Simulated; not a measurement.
## GaAs monolayer: energy less the reference against strain, fitted and tested on a withheld row

System: GaAs monolayer, 1 Ga and 1 As in the cell. From the study “GaAs monolayer under uniaxial strain along a, the zigzag direction, with the width clamped”.

Method: DFT PBEsol, scalar-relativistic, plane waves, PAW; PAW set soft_1. Settings shared by all rows: cutoff 420 eV, 9×9×1 k-mesh. The width is clamped, so the contraction across the strain that a free sheet shows is left out. The starting cell was built on a prototype and not taken from a measurement. The PAW files were made for PBE; the program adapts parts of them to the functional of the run, but their partial waves stay those of PBE, an approximation that was not tested in this session. Only the zone centre was solved, so an instability at another wavevector cannot show here.

Energies are extrapolated to zero smearing, and E0 is that at rest; the cell is clamped and the atoms are relaxed.

Results; the value marked ? is withheld:

```
strain (%)  energy less the reference (meV/atom)
        -3                                     ?
        -2                                  4.77
        -1                                  1.17
         0                                  0.00
         1                                  1.15
         2                                  4.52
         3                                 10.00
         4                                 17.50
         5                                 26.88
```

What energy less the reference should the row at strain = -3 % hold? Fit a suitable law to the other rows.

**Law.** Counted from rest, the energy starts with the square of the strain, and a cubic term holds the first anharmonic part. In symbols, E = c2 x² + c3 x³, x in %, with energy less the reference in meV/atom.

**Fit.** Least squares on 7 rows gives c2 = 1.162 and c3 = -0.017278.

```
strain (%)  computed     fit  computed − fit
        -2      4.77   4.786          -0.016
        -1      1.17   1.179          -0.009
         1      1.15   1.145           0.005
         2      4.52   4.510           0.010
         3     10.00   9.991           0.009
         4     17.50  17.486           0.014
         5     26.88  26.890          -0.010
```

The cubic term is negative, so stretching costs less than compression of the same size.

**Prediction.** At strain = -3 % the law predicts 10.925 meV/atom. The computed value is 10.87 meV/atom, 0.055 below the prediction. The row lies beyond the fitted rows, so this is an extrapolation. The miss is 4.9 times the rms residual of the fit, 0.011.

Wall times in the study that this comes from, which may hold more runs than are used here (PBEsol, GaAs, 2 atoms, k-mesh 9×9×1, cutoff 420 eV), all on 4 threads of Arm Neoverse V1, shared host:

| run | runs | wall time |
| --- | --- | --- |
| cell relaxation | 2 | 8.8 to 13 s each |
| DFPT phonons | 9 | 25 to 33 s each |
| relaxation of atoms | 8 | 16 to 17 s each |

[Logs are printed without paths, hosts, clocks, repeated set-up lines and the standing remarks that a program may print on its own settings, such as how far it seeks lower states.]

[Hosts, paths, dates, database ids (printed as entryN), source tags and the programs' standing remarks are cut or masked in the printed files.]
